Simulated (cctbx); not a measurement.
**Accept or mend?**

Cell a = 10.1280 Å, b = 10.1280 Å, c = 10.1280 Å, α = 90.00°, β = 90.00°, γ = 90.00°; space group Pm-3n (no. 223). The compound is NdIn3Sn.

Simulated single-crystal data (cctbx): Cu Kα, λ = 1.54184 Å, to d = 0.83 Å, 95 % of the full sphere, strongest reflection 70000 counts, noise from counting, a 6 % proportional error and a noise floor of 15 counts (s.d.); no absorption.

An anisotropic refinement with weights 1/σ² prints:

```text
Rint 0.049, 192 unique reflections to 0.83 A
cycle     R1     wR2    GooF  max shift (A)
   1  0.0259  0.1124   8.626   0.00040
   2  0.0056  0.0149   1.141   0.00000
final R1 0.0056 wR2 0.0149 GooF 1.141  parameters 11  data/parameter 17.5
atom        x        y        z      Ueq    occ   su(xyz)  su(Uiso or U11)
Pr1    0.00000  0.50000  0.75000   0.0189  1.000  0.00000  0.0001
Nd1    0.50000  0.50000  0.50000   0.0157  1.000  0.00000  0.0001
Sn1    0.75000  0.25000  0.25000   0.0203  1.000  0.00000  0.0001
In1    0.81420  0.65391  0.50000   0.0118  1.000  0.00001  0.0001
difference map: max 0.35 min -0.35 rms 0.08
Q1    0.0000  0.3492  0.3735   24    0.36  1.97 A from Pr1
Q2    0.0000  0.0000  0.1569   12    0.27  1.59 A from Nd1
Q3    0.0000  0.5000  0.1704   12    0.22  0.81 A from Pr1
Q4    0.0000  0.2339  0.1593   24    0.21  1.77 A from In1
Q5    0.0000  0.4241  0.2400   24    0.21  0.78 A from Pr1
Q6    0.0000  0.2772  0.2536   24    0.19  1.39 A from In1
```

**Question.** Can this result stand? If not, what is the likely fault?

Mend it. The fault: wrong element: Pr1 is Nd. Against the right model at the same level, R1 goes from 0.0050 to 0.0056 and GooF from 0.95 to 1.14. Pr1 has 1 electron too few and its U shrinks to make up, as expected (near an absorption edge f′ can widen the mismatch well beyond the difference in Z).

The compound is NdIn3Sn. The right model at the same level gives:

```text
Rint 0.049, 192 unique reflections to 0.83 A
cycle     R1     wR2    GooF  max shift (A)
   1  0.0255  0.1118   8.578   0.00040
   2  0.0050  0.0124   0.949   0.00000
final R1 0.0050 wR2 0.0124 GooF 0.949  parameters 11  data/parameter 17.5
atom        x        y        z      Ueq    occ   su(xyz)  su(Uiso or U11)
Nd1    0.00000  0.50000  0.75000   0.0190  1.000  0.00000  0.0001
Nd2    0.50000  0.50000  0.50000   0.0156  1.000  0.00000  0.0001
Sn1    0.75000  0.25000  0.25000   0.0201  1.000  0.00000  0.0001
In1    0.81420  0.65391  0.50000   0.0117  1.000  0.00001  0.0001
difference map: max 0.34 min -0.23 rms 0.07
Q1    0.0000  0.3515  0.3632   24    0.35  1.89 A from Nd1
Q2    0.0000  0.0000  0.1567   12    0.30  1.59 A from Nd2
Q3    0.0000  0.2371  0.1639   24    0.23  1.74 A from In1
Q4    0.0000  0.5000  0.1547   12    0.21  0.97 A from Nd1
Q5    0.1189  0.3482  0.3087   48    0.18  1.76 A from Sn1
Q6    0.0443  0.1199  0.1295   48    0.17  1.84 A from Nd2
```

The model was made for the exercise: a known structure type with other elements put in, its volume estimated, not relaxed; displacement parameters are assumed.

Run times and hardware (cctbx, NdIn3Sn), all on 1 thread of Arm Neoverse N1, shared host:

| run | wall time |
| --- | --- |
| refinement | 0.49 s |
| refinement (altered settings) | 0.47 s |

[Middle refinement cycles are left out of these outputs.]

[Logs are printed without paths, hosts, clocks, repeated set-up lines and the standing remarks that a program may print on its own settings, such as how far it seeks lower states.]
